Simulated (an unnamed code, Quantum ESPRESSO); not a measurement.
# puckered GeS, 1 layer: the energy at a withheld member of a series

Method. Quantum ESPRESSO 7.5, PBE, GBRV ultrasoft. Cell and atoms are first relaxed; each strained cell is then held, the other axis too, and the atoms relax in it. A periodic run with 15 Å of vacuum in the starting cell gives the vacuum levels, and bands follow along a path. The series steps strain along the first axis. Energies count from the lowest.

| strain along the first axis | energy (eV) |
| --- | --- |
| -4 % | 0.0132 |
| -3 % | 0.0074 |
| -2 % | 0.0034 |
| -1 % | 0.0010 |
| 0 % | 0.0000 |
| 1 % | 0.0004 |
| 2 % | 0.0019 |
| 3 % | 0.0044 |

To predict: What is the energy at 4 %?

**Worked estimate.** The rows at 2 % and 3 % give a slope of (0.0044 − (0.0019))/(3 − (2)) = 0.0025, so a straight line gives 0.0069 eV. A parabola through these and the row at 1 % gives 0.0079 eV.

**The withheld run.** 0.0080 eV. The line misses by −0.0011 and the parabola by −0.0001 eV. The parabola does better.

**Limits.** Semilocal gaps are too small; the 1×1 cell can't ripple over many cells under compression as a free sheet would. No spin-orbit coupling.

Measured cost of this study's runs, whether or not they are used above (PBE, GeS, 4 atoms), all on 4 MPI ranks of Arm Neoverse V1, shared host:

| program | run | k-mesh | cutoff | runs | wall time |
| --- | --- | --- | --- | --- | --- |
| Quantum ESPRESSO's pw.x | relaxation of atoms | 8×8×1 | 50 Ry | 9 | 51 s to 7.8 min each |
| Quantum ESPRESSO's pw.x | SCF | 8×8×1 | 40 Ry | 9 | 33 to 40 s each |
| Quantum ESPRESSO's pp.x | post-processing | – | – | 9 | 1.1 s each |
| Quantum ESPRESSO's pw.x | bands at fixed density | – | 40 Ry | 9 | 39 to 42 s each |

Each time is that of one step. Some steps read the files of earlier runs, which need not all be listed here.
